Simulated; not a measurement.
# Interface layers in NbN/MoS2/NbN, part 7 of 7

The clean NbN/MoS2/NbN junction against two with a changed interface. Both electrodes are NbN rock salt(111); the barrier is MoS2 2H layers (two layers in the relaxed core). In the first transport cell, after relaxation, the nearest pair of electrode and barrier is N–S at 3.30 Å, at a slant, too long for a bond, at the lower face and N–S at 3.30 Å, at a slant, too long for a bond, at the upper one. A gap without bonds adds to the barrier. Added layers are forced onto the same net, whatever their own spacing. All share a net of side 3.125 Å, which strains the lower electrode by +0.0 % and the barrier by -1.4 %, against typed lattice constants near PBE's. The first steps treat the bulk electrodes alone.

PBE+D3(BJ) DFT, plane waves, PAW files (the session's first sound run).

So far. Step 8 (Conductance, inserted 1 monolayer of Mn at the left …): G = 6.9e11 S/m² (1/G = 1.46 Ω µm²), 0.22 times the clean junction. The largest error estimate is 100 %, from the leads' potential steps. In the worse lead the potential repeats within 68 meV, which the program flags as too much for a lead, so G carries that doubt. Step 9 (Relaxation, 15 atoms, spin none, start network): The largest force component on a free atom ends at 0.015 eV/Å.

### Step 10. The open system: T(E), inserted 1 monolayer of Mg at the left face, gap between the electrodes 15.11 Å

This step: PBE DFT, plane waves, PAW files; ballistic transmission by layer matching between semi-infinite leads.

System of this step: NbN/1 monolayer of Mg/MoS2/NbN. The cell holds 37 atoms: 16 N, 14 Nb, 1 Mg, 4 S and 2 Mo. Cell: a = 3.125 Å, b = 3.125 Å, c = 63.944 Å, α = 90.0°, β = 90.0°, γ = 120.0°. Regions: left electrode, 15 atoms (8 N and 7 Nb); barrier, 7 atoms (1 Mg, 4 S and 2 Mo); right electrode, 15 atoms (8 N and 7 Nb). Vacuum lies along c.

A wide window again for the changed junction, to set beside the clean one.

The input, input.yaml:

```yaml
crystal:
  lattice:
    - [3.125, 0.0, 0.0]
    - [-1.5625, 2.7063293868, 0.0]
    - [0.0, 0.0, 63.9436008286]
  atoms:
    - { symbol: "N", position: [0.66666667, 0.33333333, 0.1094714703] }
    - { symbol: Nb, position: [0.0, 0.0, 0.129076889] }
    - { symbol: "N", position: [0.33333333, 0.66666667, 0.1486823077] }
    - { symbol: Nb, position: [0.66666667, 0.33333333, 0.1682877264] }
    - { symbol: "N", position: [0.0, 0.0, 0.1878931452] }
    - { symbol: Nb, position: [0.33333333, 0.66666667, 0.2074985639] }
    - { symbol: "N", position: [0.66666667, 0.33333333, 0.2271039826] }
    - { symbol: Nb, position: [0.0, 0.0, 0.2467094013] }
    - { symbol: "N", position: [0.33333333, 0.66666667, 0.26631482] }
    - { symbol: Nb, position: [0.66666667, 0.33333333, 0.2859202387] }
    - { symbol: "N", position: [0.0, 0.0, 0.3055256574] }
    - { symbol: Nb, position: [0.33333333, 0.66666667, 0.3251310761] }
    - { symbol: "N", position: [0.66666667, 0.33333333, 0.3447364948] }
    - { symbol: Nb, position: [0.0, 0.0, 0.3643419136] }
    - { symbol: "N", position: [0.33333333, 0.66666667, 0.3849554933] }
    - { symbol: Mg, position: [0.66666667, 0.33333333, 0.402879286] }
    - { symbol: S, position: [0.0, 0.0, 0.4327567194] }
    - { symbol: Mo, position: [0.66666667, 0.33333333, 0.4590774438] }
    - { symbol: S, position: [0.0, 0.0, 0.4836531277] }
    - { symbol: S, position: [0.66666667, 0.33333333, 0.5291519511] }
    - { symbol: Mo, position: [0.0, 0.0, 0.5537426371] }
    - { symbol: S, position: [0.66666667, 0.33333333, 0.5783731198] }
    - { symbol: "N", position: [0.0, 0.0, 0.6211994343] }
    - { symbol: Nb, position: [0.33333333, 0.66666667, 0.6356580864] }
    - { symbol: "N", position: [0.66666667, 0.33333333, 0.6552635052] }
    - { symbol: Nb, position: [0.0, 0.0, 0.6748689239] }
    - { symbol: "N", position: [0.33333333, 0.66666667, 0.6944743426] }
    - { symbol: Nb, position: [0.66666667, 0.33333333, 0.7140797613] }
    - { symbol: "N", position: [0.0, 0.0, 0.73368518] }
    - { symbol: Nb, position: [0.33333333, 0.66666667, 0.7532905987] }
    - { symbol: "N", position: [0.66666667, 0.33333333, 0.7728960174] }
    - { symbol: Nb, position: [0.0, 0.0, 0.7925014361] }
    - { symbol: "N", position: [0.33333333, 0.66666667, 0.8121068548] }
    - { symbol: Nb, position: [0.66666667, 0.33333333, 0.8317122736] }
    - { symbol: "N", position: [0.0, 0.0, 0.8513176923] }
    - { symbol: Nb, position: [0.33333333, 0.66666667, 0.870923111] }
    - { symbol: "N", position: [0.66666667, 0.33333333, 0.8905285297] }
kpoints:
  mp_grid: { grid: [12, 12, 1] }
scf:
  occupations: { method: fermi_dirac, width: 0.1 }
  max_iter: 150
hamiltonian:
  xc: pbe
output:
  transmission:
    kmesh: [12, 12]
    e_range: [-3, 3]
    de: 0.1
    leads: [[6, 8], [29, 31]]
  dos: { projected: true, e_range: [-6, 5], de: 0.05 }
  write_potential: true
  write_density: true
  volumetric_format: npy
```

On the command line:

```console
$ dft run input.yaml --threads 8 --pin off --max-ram 24576MiB --backend cpu --events-out ev --progress --plain --runs-dir out
```

Numbers of over 12 decimals in the logs are rounded to 6 here.

The program printed:

```text
[...]
Crystal: 37 atoms, lattice volume = 540.789 Å³
Basis set: ecut = 420 eV, 10473 PW (Γ)
Bands: 199, of which v1, the nominal top of the filled ones, is band 162 counted from 1 (161 counted from 0)
Symmetry: 6 space group operations
[...]
k-points: 19 of 144 (time reversal used)
[...]
--- Transmission ---
  basis      : 73 plane waves across, 68 finite elements along
  points     : 19, standing for a mesh of 12 x 12
[...]
channels       : 1.763889e0 a spin
[...]
slowest decay  : 0.0259 /Å at (0.3333, 0.3333)
[...]
channels       : 1.763889e0 a spin
[...]
slowest decay  : 0.0261 /Å at (0.3333, 0.3333)
  junction   : crystal 0 to crystal 1, 15.66 to 48.05 Å
    transmission   : 9.913647e-4 a spin
[...]
[key lines of the parts left out:]
SCF converged after 11 iterations
Free energy (F): -85350.966155 eV
Fermi energy:    12.439898 eV
```

Run time: 1.7 min. Hardware: 8 threads of Arm Neoverse V2, shared host; peak memory 5.2 GiB; 13 min of CPU time.

One spin. The transmission, zone mean by energy, zero at the Fermi level:

| energy (eV) | transmission, zone mean |
| --- | --- |
| -3.00 | 9.7e-4 |
| -2.80 | 4.3e-4 |
| -2.60 | 0.00835 |
| -2.40 | 0.00396 |
| -2.20 | 0.00372 |
| -2.00 | 0.00871 |
| -1.80 | 9.7e-4 |
| -1.60 | 0.0200 |
| -1.30 | 0.0122 |
| -1.10 | 8.7e-4 |
| -0.90 | 0.00124 |
| -0.70 | 3.2e-4 |
| -0.50 | 4.0e-4 |
| -0.30 | 0.00185 |
| -0.10 | 0.00191 |
| 0.00 | 9.9e-4 |
| 0.10 | 0.00136 |
| 0.30 | 7.9e-4 |
| 0.50 | 6.9e-4 |
| 0.70 | 0.00234 |
| 0.90 | 0.00585 |
| 1.10 | 0.0429 |
| 1.20 | 0.0850 |
| 1.30 | 0.0142 |
| 1.60 | 0.0338 |
| 1.70 | 0.150 |
| 1.80 | 0.0526 |
| 2.00 | 0.0300 |
| 2.20 | 0.0175 |
| 2.30 | 0.0828 |
| 2.40 | 0.0827 |
| 2.60 | 0.0235 |
| 2.80 | 0.00402 |
| 3.00 | 4.2e-4 |

At the Fermi level the transmission is 9.9e-4, as a zone mean for one spin on this coarse mesh. In the worse lead the potential repeats within 69 meV, which the program flags as too much for a lead, so G carries that doubt.

### Step 11. Conductance on a fine mesh, inserted 1 monolayer of Mg at the left face, gap between the electrodes 15.11 Å

The conductance of the changed junction, on the mesh and energies of the first conductance run.

input.yaml: that of step 10 with these lines changed.

```diff
@@ -52,9 +52,5 @@
   transmission:
-    kmesh: [12, 12]
-    e_range: [-3, 3]
-    de: 0.1
+    kmesh: [30, 30]
+    e_range: [-0.26, 0.27]
+    de: 0.0375
     leads: [[6, 8], [29, 31]]
-  dos: { projected: true, e_range: [-6, 5], de: 0.05 }
-  write_potential: true
-  write_density: true
-  volumetric_format: npy
```

The program printed:

```text
[...]
Crystal: 37 atoms, lattice volume = 540.789 Å³
Basis set: ecut = 420 eV, 10473 PW (Γ)
Bands: 199, of which v1, the nominal top of the filled ones, is band 162 counted from 1 (161 counted from 0)
Symmetry: 6 space group operations
[...]
k-points: 19 of 144 (time reversal used)
[...]
channels       : 1.842222e0 a spin
[...]
slowest decay  : 0.0051 /Å at (0.2667, 0.1667)
[...]
filled         : 18.7 meV under the level at which it is neutral
    channels       : 1.842222e0 a spin
[...]
slowest decay  : 0.0050 /Å at (0.2667, 0.1667)
  junction   : crystal 0 to crystal 1, 15.66 to 48.05 Å
    transmission   : 2.019833e-3 a spin
[...]
resistance     : 5.5489e-1 Ω µm² beyond half of each lead's own
[key lines of the parts left out:]
SCF converged after 11 iterations
Free energy (F): -85350.966155 eV
Fermi energy:    12.439898 eV
```

The job ended after 2.7 min (8 threads; peak memory 4.7 GiB).

G = 1.8e12 S/m² (1/G = 0.555 Ω µm²), 0.58 times the clean junction, a change inside the error estimates. The largest error estimate is 127 %, from the leads' potential steps. In the worse lead the potential repeats within 69 meV, which the program flags as too much for a lead, so G carries that doubt.

### Step 12. The runs side by side

This step: Conductance with and without an inserted layer.

No new run: the results side by side.

Ladder, by row:

| level | run | G (S/m²) | resistance beyond half of each lead's own (Ω µm²) | core seconds |
| --- | --- | --- | --- | --- |
| clean | converged | 3.12e12 | 0.3201 | 705 |
| 1 monolayer of Mn at the left face | converged | 6.86e11 | 1.458 | 2588 |
| 1 monolayer of Mg at the left face | converged | 1.80e12 | 0.5549 | 992.1 |

### Step 13. Outcome

| Property | Result |
| --- | --- |
| conductance, clean | 3.1e12 S/m² |
| conductance, 1 monolayer of Mn at the left face | 6.9e11 S/m² |
| conductance, 1 monolayer of Mg at the left face | 1.8e12 S/m² |

What this shows: With 1 monolayer of Mn at the left face the conductance is 0.22 times that of the clean junction. With 1 monolayer of Mg at the left face the conductance is 0.58 times that of the clean junction, a change inside the error estimates. The program's largest error estimate on these conductances is 146 %, from the leads' potential steps, in the run that gave 3.1e12 S/m², so that value may be off by a large factor, and what is derived from it shares the doubt. In 3 of these 3 runs a lead's potential steps by more than 25 meV, which the program flags as too much. No spin-orbit coupling, phonons, disorder or image charges enter; the interfaces are ordered, one cell wide and lattice-matched by strain. Semilocal gaps are too small, which can bring a band edge of the barrier nearer to the Fermi level than it is.

[Logs are printed without paths, hosts, clocks, repeated set-up lines and the standing remarks that a program may print on its own settings, such as how far it seeks lower states.]

[Hosts, paths, dates, database ids (printed as entryN), source tags and the programs' standing remarks are cut or masked in the printed files.]
